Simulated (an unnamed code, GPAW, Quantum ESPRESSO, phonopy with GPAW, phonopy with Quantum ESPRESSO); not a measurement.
## Na3SI (Pm-3m): frozen phonons in the unit cell

Is this structure of Na3SI (Pm-3m) stable at the zone centre, and do the programs agree?

Calculated with the unnamed code; DFT LDA, scalar-relativistic, plane waves, PAW (first level).

The structure was built from a prototype and need not be the compound's stable phase.

## (1) The starting structure

The structure is cubic, space group Pm-3m (No. 221). The conventional cell has a = 5.834 Å, b = 5.834 Å, c = 5.834 Å, α = 90.00°, β = 90.00°, γ = 90.00°. Nearest to I lie 12 Na at 4.13 Å. Nearest to S lie 6 Na at 2.92 Å. Nearest to Na lie 2 S at 2.92 Å. Farther neighbours and most contacts between anions are not listed.

## (2) A first look

A cheap run with smearing and empty bands tells whether the crystal has a gap, which sets the smearing width and the k meshes later on.

Contents of input.yaml:

```yaml
crystal:
  lattice:
    - [5.8344, 0.0, 0.0]
    - [0.0, 5.8344, 0.0]
    - [0.0, 0.0, 5.8344]
  atoms:
    - { symbol: I, position: [0.0, 0.0, 0.0] }
    - { symbol: S, position: [0.5, 0.5, 0.5] }
    - { symbol: Na, position: [0.5, 0.5, 0.0] }
    - { symbol: Na, position: [0.5, 0.0, 0.5] }
    - { symbol: Na, position: [0.0, 0.5, 0.5] }
kpoints:
  mp_grid: { grid: [4, 4, 4] }
hamiltonian:
  xc: lda
scf:
  occupations: { method: gaussian, width: 0.1 }
output:
  forces: true
  stress: true
  eigenvalues: true
```

Command:

```console
> dft run input.yaml --threads 2 --pin off --max-ram 5120MiB --backend cpu --events-out ev --progress --plain --runs-dir out
```

Numbers of over 12 decimals in the logs are rounded to 6 here.

The log of the run:

```text
Engine: dft, aarch64-unknown-linux-gnu
Pseudopotentials: kind: paw
Pseudopotential: I, paw, valence charge 17, recommended cutoff 420 eV (normal), I.paw
Pseudopotential: S, paw, valence charge 6, recommended cutoff 420 eV (normal), S.paw
Pseudopotential: Na, paw, valence charge 9, recommended cutoff 420 eV (normal), Na.paw
Functional definition: SPW92
  exchange = slater_x
  correlation = pw_c
Crystal: 5 atoms, lattice volume = 198.604 Å³
Basis set: ecut = 420 eV, 3887 PW (Γ)
Bands: 30, of which v1, the nominal top of the filled ones, is band 25 counted from 1 (24 counted from 0)
Symmetry: 48 space group operations
Space group: Pm-3m (ITA 221), of the structure as read, at distance tolerance 5.8e-5 Å
k-points: 10 of 64
Non-local potential: I, projectors of the file, l = 0: 2, l = 1: 2, l = 2: 2, l = 3: 2
Non-local potential: S, projectors of the file, l = 0: 2, l = 1: 2, l = 2: 2
[...]
Σ components = -12629.748626   (vs F -12629.748626, Δ=0.00e0)
--- Forces (eV/Å), atoms counted from 1 ---
  atom   1  I     -0.00000000     0.00000000     0.00000000
  atom   2  S      0.00000000     0.00000000     0.00000000
  atom   3  Na    -0.00000000    -0.00000000    -0.00000000
  atom   4  Na     0.00000000    -0.00000000    -0.00000000
  atom   5  Na     0.00000000    -0.00000000    -0.00000000
  max |Σ_I F_I| component: 1.11e-28 eV/Å
--- Stress (GPa, compression-positive) ---
       -3.870832      -0.000000       0.000000
        0.000000      -3.870832       0.000000
        0.000000       0.000000      -3.870832
  P = ⅓ Tr σ = -3.8708 GPa (-38.708 kbar)
--- Band table (eV; the first three rows and the last of 10) ---
  k-point 0: bands = [... 21 lower, -0.6996, 0.2396, 0.2396, 0.2396, 2.0532, 4.3758, 4.3758, 7.2823]
  k-point 1: bands = [... 21 lower, -0.6340, -0.1130, 0.1727, 0.1727, 2.7752, 4.6510, 4.6864, 6.7763]
  k-point 2: bands = [... 21 lower, -0.5539, -0.3659, 0.0907, 0.0907, 4.0093, 4.0808, 5.3290, 5.6550]
  k-point 9: bands = [... 21 lower, -0.8423, -0.2633, -0.2633, -0.2633, 5.2880, 5.2880, 5.2880, 5.6045]
[key lines of the parts left out:]
SCF converged after 7 iterations
Free energy (F): -12629.748626 eV
Fermi energy:    1.149381 eV
```

It took 1.6 s on 2 threads of Arm Neoverse V1, shared host; peak memory 0.4 GiB.

Numbers from this step:

```yaml
pressure: -3.871 GPa
gap_on_the_k_mesh: 1.814 eV
volume_per_atom: 39.72 Å³
```

A gap of 1.8 eV opens on this mesh, so the crystal is taken as an insulator; the start stands at -3.9 GPa.

## (3) Relaxation

Harmonic phonons need atoms free of forces, and the cell at zero pressure is wanted, so the reference level first brings cell and atoms to rest.

input.yaml, as its differences from that of step 2:

```diff
@@ -16,3 +16,3 @@
 scf:
-  occupations: { method: gaussian, width: 0.1 }
+  occupations: { method: gaussian, width: 0.02 }
 output:
@@ -21 +21,6 @@
   eigenvalues: true
+relax:
+  adjacent_minimum: "off"
+  f_tol: 0.005
+  max_steps: 80
+  cell: { stress_tol: 0.05 }
```

The log of the run:

```text
[...]
Crystal: 5 atoms, lattice volume = 198.604 Å³
Basis set: ecut = 420 eV, 3887 PW (Γ)
Bands: 30, of which v1, the nominal top of the filled ones, is band 25 counted from 1 (24 counted from 0)
Symmetry: 48 space group operations
[...]
k-points: 10 of 64
[...]
SCF iter   1: F=—  HF=-12629.760594 eV  |F-HF|=—  |Δ(HF+E_count)|=         —  Δρ=4.84e-3  dr2=2.03e-2  ethr=1.77e-3  ⟨swp⟩=8.2  Hψ=1418  notcnv=0
[...]
SCF iter   7: F=-12629.748626 eV  HF=-12629.748626 eV  |F-HF|=8.77e-9  |Δ(HF+E_count)|=   3.04e-8  Δρ=2.08e-6  dr2=1.27e-8  ethr=2.00e-10  ⟨swp⟩=8.6  Hψ=1274  notcnv=0
SCF 1 converged in 7 iterations: F = -12629.748626 eV  dr2 = 1.27e-8
[...]
relax step   1: F+E_penalty+E_count = -12629.74862586 eV  Δ(F+E_penalty+E_count) = +0.000e0 eV  max|allowed force component| = 4.001e-29 eV/Å  Δτ_max = 0.0000 Å  P = -3.871 GPa  Ω = 198.604 Å³  (7 SCF iters, dr2 threshold 1.00e-7 eV, accepted)
[...]
relax step   2: F+E_penalty+E_count = -12630.20668633 eV  Δ(F+E_penalty+E_count) = -4.581e-1 eV  max|allowed force component| = 4.886e-29 eV/Å  Δτ_max = 0.0000 Å  P = -3.495 GPa  Ω = 178.897 Å³  energy of the carried Pulay correction = +9.473e-4 eV  (7 SCF iters, dr2 threshold 5.00e-7 eV, accepted)
[...]
relax step   4: F+E_penalty+E_count = -12630.76212970 eV  Δ(F+E_penalty+E_count) = -8.763e-2 eV  max|allowed force component| = 8.696e-29 eV/Å  Δτ_max = 0.0000 Å  P = +1.377 GPa  Ω = 130.001 Å³  energy of the carried Pulay correction = +3.790e-3 eV  (7 SCF iters, dr2 threshold 5.00e-7 eV, accepted)
[...]
relax step   6: F+E_penalty+E_count = -12630.79020888 eV  Δ(F+E_penalty+E_count) = -1.147e-3 eV  max|allowed force component| = 1.582e-29 eV/Å  Δτ_max = 0.0000 Å  P = -0.021 GPa  Ω = 137.086 Å³  energy of the carried Pulay correction = +3.327e-3 eV  (5 SCF iters, dr2 threshold 1.42e-7 eV, accepted)
[...]
relax step   7: F+E_penalty+E_count = -12630.78733694 eV  Δ(F+E_penalty+E_count) = +2.872e-3 eV  max|allowed force component| = 2.783e-29 eV/Å  Δτ_max = 0.0000 Å  P = -0.027 GPa  Ω = 137.086 Å³  stress off target by 2.72e-2 GPa  SCF on the basis re-selected at this cell (its energy is not comparable with the rows above)  (6 SCF iters)
basis re-selected at this cell: Δ(F+E_penalty+E_count) = +2.872e-3 eV, ΔP = -0.006 GPa vs the last step (what re-selecting the basis moved, of the pressure what is left beyond the Pulay correction that the steps carried, after the strain that the cell walked since its last selection, with what the two solves' SCF thresholds leave and, on support functions, any second-order correction that the steps lacked; it is no measure of the basis error at this ecutwfc). The dense FFT grid was sized anew with the basis: this SCF ran on 36×36×36 points, the steps before it on 40×40×40, so part of this shift can come from that change (see relax.cell in the input reference). [rest of the remark cut]
SCF converged after 6 iterations
Free energy (F): -12630.787337 eV
[...]
Internal energy: -12630.787337 eV  (E = F + TS)
E sigma→0 (E₀):  -12630.787337 eV
Fermi energy:    3.768982 eV
[...]
--- Stress (GPa, compression-positive) ---
       -0.027169       0.000000      -0.000000
        0.000000      -0.027169      -0.000000
       -0.000000      -0.000000      -0.027169
  P = ⅓ Tr σ = -0.0272 GPa (-0.272 kbar)
--- Band table (eV; the first three rows and the last of 10) ---
  k-point 0: bands = [... 21 lower, 1.0960, 2.5471, 2.5471, 2.5471, 4.9907, 6.8466, 6.8466, 9.8994, ... 1 higher]
  k-point 1: bands = [... 21 lower, 1.2208, 1.9488, 2.3874, 2.3874, 5.9906, 7.1520, 7.6576, 9.6188, ... 1 higher]
  k-point 2: bands = [... 21 lower, 1.3941, 1.5122, 2.1779, 2.1779, 7.1680, 7.6695, 8.0899, 9.1776, ... 1 higher]
  k-point 9: bands = [... 21 lower, 0.8264, 1.5927, 1.5927, 1.5927, 8.5232, 8.5232, 8.5232, 9.1144, ... 1 higher]
--- Relaxed structure (6 steps of the walk, 6 accepted, 1 SCFs on fresh bases) ---
  F+E_penalty+E_count = -12630.78733694 eV   max|allowed force component| = 2.783e-29 eV/Å   (the final SCF, on the basis selected at the relaxed cell)
  cell:  # Å, volume = 137.0864 Å³
    - [5.156220, 0, 0]
    - [0, 5.156220, 0]
    - [0, 0, 5.156220]
  atoms:
    - { symbol: I, position: [0, 0, 0] }
    - { symbol: S, position: [0.5, 0.5, 0.5] }
    - { symbol: Na, position: [0.5, 0.5, 0] }
    - { symbol: Na, position: [0.5, 0, 0.5] }
    - { symbol: Na, position: [0, 0.5, 0.5] }
```

Run time: 12 s. Hardware: 2 threads; peak memory 0.42 GiB; 24 s of CPU time.

The steps of the relaxation:

| step | energy less that of the first step (eV) | largest force component (eV/Å) | pressure (GPa) | volume (Å³) |
| --- | --- | --- | --- | --- |
| 1 | 0.0000 | 0.0000 | -3.87 | 198.60 |
| 2 | -0.4581 | 0.0000 | -3.50 | 178.90 |
| 3 | -0.9259 | 0.0000 | -2.05 | 153.15 |
| 4 | -1.0135 | 0.0000 | 1.38 | 130.00 |
| 5 | -1.0404 | 0.0000 | -0.24 | 138.39 |
| 6 | -1.0416 | 0.0000 | -0.02 | 137.09 |
| 7* | -1.0387 | 0.0000 | -0.03 | 137.09 |

Relaxation steps marked * repeat the geometry before them on a plane-wave basis chosen anew for their cell, so energy and pressure can jump there.

Forces are held to the 48 operations that the run works with; a distortion that breaks them can't arise in this run.

```csv
"conventional cell, symmetrised",before,after,change
a (Å),5.834,5.156,-11.6 %
b (Å),5.834,5.156,-11.6 %
c (Å),5.834,5.156,-11.6 %
volume (Å³/atom),39.72,27.42,-31.0 %
```

The relaxed structure:

```xyz
5
Lattice="5.1562 0.0000 0.0000 0.0000 5.1562 0.0000 0.0000 0.0000 5.1562" Properties=species:S:1:pos:R:3 pbc="T T T"
I     0.0000    0.0000    0.0000
S     2.5781    2.5781    2.5781
Na    2.5781    2.5781    0.0000
Na    2.5781    0.0000    2.5781
Na    0.0000    2.5781    2.5781
```

Worked out from the results:

```
pressure          : -0.02717 GPa
gap on the k-mesh : 2.444 eV
volume per atom   : 27.42 Å³
```

## (4) Relaxing the cell and atoms

The search is taken up again on a mesh that suits the gap found.

input.yaml, the sections that differ from step 3:

```yaml
crystal:
  lattice:
    - [5.1562203216, 0.0, 0.0]
    - [0.0, 5.1562203216, 0.0]
    - [0.0, 0.0, 5.1562203216]
  atoms:
    - { symbol: I, position: [0.0, 0.0, 0.0] }
    - { symbol: S, position: [0.5, 0.5, 0.5] }
    - { symbol: Na, position: [0.5, 0.5, 0.0] }
    - { symbol: Na, position: [0.5, 0.0, 0.5] }
    - { symbol: Na, position: [0.0, 0.5, 0.5] }
kpoints:
  mp_grid: { grid: [6, 6, 6] }
# hamiltonian, scf, output, relax: as in step 3
```

The log of the run:

```text
[...]
Crystal: 5 atoms, lattice volume = 137.086 Å³
Basis set: ecut = 420 eV, 2721 PW (Γ)
Bands: 30, of which v1, the nominal top of the filled ones, is band 25 counted from 1 (24 counted from 0)
Symmetry: 48 space group operations
[...]
k-points: 20 of 216
[...]
SCF iter   1: F=—  HF=-12630.807040 eV  |F-HF|=—  |Δ(HF+E_count)|=         —  Δρ=6.21e-3  dr2=3.28e-2  ethr=1.77e-3  ⟨swp⟩=8.1  Hψ=2761  notcnv=0
[...]
SCF iter   6: F=-12630.788055 eV  HF=-12630.788055 eV  |F-HF|=1.54e-8  |Δ(HF+E_count)|=   4.30e-7  Δρ=8.15e-6  dr2=8.02e-8  ethr=2.00e-10  ⟨swp⟩=8.8  Hψ=3035  notcnv=0
SCF 1 converged in 6 iterations: F = -12630.788055 eV  dr2 = 8.02e-8
[...]
relax step   1: F+E_penalty+E_count = -12630.78805492 eV  Δ(F+E_penalty+E_count) = +0.000e0 eV  max|allowed force component| = 2.135e-28 eV/Å  Δτ_max = 0.0000 Å  P = -0.029 GPa  Ω = 137.086 Å³  (6 SCF iters, dr2 threshold 1.00e-7 eV, accepted)
[...]
eigensolver tolerance schedule: the retry pair's looser diagonalisation over-reported the residual by 4073.81 of it (diagonalisation noise at 3.77 of the residual, at the tolerance the schedule requests for it); recorded, not acted on — ethr = c·dr2/N_el stays at c = 1.0e-1
[...]
SCF 2 converged in 5 iterations: F = -12630.788055 eV  dr2 = 2.17e-11
relax step   2: F+E_penalty+E_count = -12630.78805494 eV  Δ(F+E_penalty+E_count) = -1.786e-8 eV  max|allowed force component| = 3.137e-28 eV/Å  Δτ_max = 0.0000 Å  P = -0.029 GPa  Ω = 137.086 Å³  stress off target by 2.89e-2 GPa  SCF on the basis re-selected at this cell (its energy is not comparable with the rows above)  (5 SCF iters)
basis re-selected at this cell: Δ(F+E_penalty+E_count) = -1.786e-8 eV, ΔP = +0.000 GPa vs the last step (what re-selecting the basis moved, of the pressure what is left beyond the Pulay correction that the steps carried, after the strain that the cell walked since its last selection, with what the two solves' SCF thresholds leave and, on support functions, any second-order correction that the steps lacked; it is no m [...]
SCF converged after 5 iterations
Free energy (F): -12630.788055 eV
[...]
Internal energy: -12630.788055 eV  (E = F + TS)
E sigma→0 (E₀):  -12630.788055 eV
Fermi energy:    3.768716 eV
[...]
--- Stress (GPa, compression-positive) ---
       -0.028853       0.000000       0.000000
        0.000000      -0.028853       0.000000
        0.000000      -0.000000      -0.028853
  P = ⅓ Tr σ = -0.0289 GPa (-0.289 kbar)
--- Band table (eV; the first three rows and the last of 20) ---
  k-point 0: bands = [... 21 lower, 1.0955, 2.5467, 2.5467, 2.5467, 4.9905, 6.8465, 6.8465, 9.8993, ... 1 higher]
  k-point 1: bands = [... 21 lower, 1.1541, 2.2139, 2.4709, 2.4709, 5.5086, 6.9860, 7.2489, 9.7176, ... 1 higher]
  k-point 2: bands = [... 21 lower, 1.2977, 1.7192, 2.2917, 2.2917, 6.4982, 7.3621, 8.0193, 9.5903, ... 1 higher]
  k-point 19: bands = [... 21 lower, 0.8259, 1.5924, 1.5924, 1.5924, 8.5230, 8.5230, 8.5230, 9.1141, ... 1 higher]
--- Relaxed structure (1 steps of the walk, 1 accepted, 1 SCFs on fresh bases) ---
[...]
cell:  # Å, volume = 137.0864 Å³
    - [5.1562203216, 0.0, 0.0]
    - [0.0, 5.1562203216, 0.0]
    - [0.0, 0.0, 5.1562203216]
  atoms:
    - { symbol: I, position: [0.0, 0.0, 0.0] }
    - { symbol: S, position: [0.500000, 0.500000, 0.500000] }
    - { symbol: Na, position: [0.500000, 0.500000, 0.0] }
    - { symbol: Na, position: [0.500000, 0.0, 0.500000] }
    - { symbol: Na, position: [0.0, 0.500000, 0.500000] }
```

It took 5.2 s on 2 threads; peak memory 0.4 GiB.

Little changed from the start: no atom moved by 0.005 Å and no cell edge by 0.1 %.

Numbers from this step:

```
pressure : -0.02885 GPa
```

## (5) Tight relaxation

Linear response wants forces and stress near zero, so the relaxation is tightened. Mesh or smearing change with it, which can move the cell a little.

input.yaml, as its differences from that of step 4:

```diff
@@ -16,3 +16,3 @@
 scf:
-  occupations: { method: gaussian, width: 0.02 }
+  occupations: { method: fixed }
 output:
@@ -23,4 +23,4 @@
   adjacent_minimum: "off"
-  f_tol: 0.005
-  max_steps: 80
-  cell: { stress_tol: 0.05 }
+  f_tol: 0.001
+  max_steps: 60
+  cell: { stress_tol: 0.01 }
```

The log of the run:

```text
[...]
Crystal: 5 atoms, lattice volume = 137.086 Å³
Basis set: ecut = 420 eV, 2721 PW (Γ)
Bands: 30, of which v1, the nominal top of the filled ones, is band 25 counted from 1 (24 counted from 0)
Symmetry: 48 space group operations
[...]
k-points: 20 of 216
[...]
SCF iter   1: F=—  HF=-12630.807529 eV  |F-HF|=—  |Δ(HF+E_count)|=         —  Δρ=6.23e-3  dr2=3.35e-2  ethr=1.77e-3  ⟨swp⟩=5.2  Hψ=2308  notcnv=0  defer=56
[...]
SCF iter   6: F=-12630.788055 eV  HF=-12630.788055 eV  |F-HF|=7.58e-9  |Δ(HF+E_count)|=   4.52e-7  Δρ=6.85e-6  dr2=6.75e-8  ethr=2.00e-10  ⟨swp⟩=10.8  Hψ=3641  notcnv=0
SCF 1 converged in 6 iterations: F = -12630.788055 eV  dr2 = 6.75e-8
[...]
relax step   1: F+E_penalty+E_count = -12630.78805493 eV  Δ(F+E_penalty+E_count) = +0.000e0 eV  max|allowed force component| = 1.649e-28 eV/Å  Δτ_max = 0.0000 Å  P = -0.029 GPa  Ω = 137.086 Å³  (6 SCF iters, dr2 threshold 1.00e-7 eV, accepted)
[...]
relax step   2: F+E_penalty+E_count = -12630.78807254 eV  Δ(F+E_penalty+E_count) = -1.761e-5 eV  max|allowed force component| = 1.400e-29 eV/Å  Δτ_max = 0.0000 Å  P = -0.014 GPa  Ω = 136.999 Å³  energy of the carried Pulay correction = +5.905e-6 eV  (5 SCF iters, dr2 threshold 2.09e-9 eV, accepted)
[...]
relax step   4: F+E_penalty+E_count = -12630.78808152 eV  Δ(F+E_penalty+E_count) = -1.201e-10 eV  max|allowed force component| = 1.118e-29 eV/Å  Δτ_max = 0.0000 Å  P = -0.000 GPa  Ω = 136.918 Å³  stress off target by 1.77e-4 GPa  SCF on the basis re-selected at this cell (its energy is not comparable with the rows above)  (7 SCF iters)
[...]
SCF converged after 7 iterations
Free energy (F): -12630.788082 eV
[...]
Internal energy: -12630.788082 eV  (E = F + TS)
E sigma→0 (E₀):  -12630.788082 eV
Fermi energy:    2.556539 eV
[...]
--- Stress (GPa, compression-positive) ---
       -0.000177      -0.000000      -0.000000
       -0.000000      -0.000177      -0.000000
       -0.000000      -0.000000      -0.000177
  P = ⅓ Tr σ = -0.0002 GPa (-0.002 kbar)
--- Band table (eV; the first three rows and the last of 20) ---
  k-point 0: bands = [... 21 lower, 1.1031, 2.5565, 2.5565, 2.5565, 5.0029, 6.8560, 6.8560, 9.9094, ... 1 higher]
  k-point 1: bands = [... 21 lower, 1.1617, 2.2232, 2.4805, 2.4805, 5.5215, 6.9954, 7.2592, 9.7283, ... 1 higher]
  k-point 2: bands = [... 21 lower, 1.3056, 1.7276, 2.3009, 2.3009, 6.5116, 7.3716, 8.0326, 9.6017, ... 1 higher]
  k-point 19: bands = [... 21 lower, 0.8329, 1.6002, 1.6002, 1.6002, 8.5356, 8.5356, 8.5356, 9.1283, ... 1 higher]
--- Relaxed structure (3 steps of the walk, 3 accepted, 1 SCFs on fresh bases) ---
[...]
cell:  # Å, volume = 136.9178 Å³
    - [5.154106, 0.0, 0]
    - [0, 5.154106, 0]
    - [0, 0, 5.154106]
  atoms:
    - { symbol: I, position: [0, 0, 0] }
    - { symbol: S, position: [0.5, 0.5, 0.5] }
    - { symbol: Na, position: [0.5, 0.5, 0] }
    - { symbol: Na, position: [0.5, 0, 0.5] }
    - { symbol: Na, position: [0, 0.5, 0.5] }
```

Wall time 9.4 s (2 threads); peak memory 0.4 GiB.

Little changed from the start: no atom moved by 0.005 Å and no cell edge by 0.1 %.

Worked out from the results:

| Property | Result |
| --- | --- |
| pressure | -1.77e-4 GPa |
| gap on the k-mesh | 2.446 eV |
| volume per atom | 27.38 Å³ |

The pressure is down to 1.8e-4 GPa, small enough for phonons.

(Continued in part 2 of 3.)

[Host names and launcher messages were left out of these logs when they were recorded.]

[Logs are printed without paths, hosts, clocks, repeated set-up lines and the standing remarks that a program may print on its own settings, such as how far it seeks lower states.]

[Hosts, paths, dates, database ids (printed as entryN), source tags and the programs' standing remarks are cut or masked in the printed files.]

[This study's Quantum ESPRESSO runs used version 7.5.]
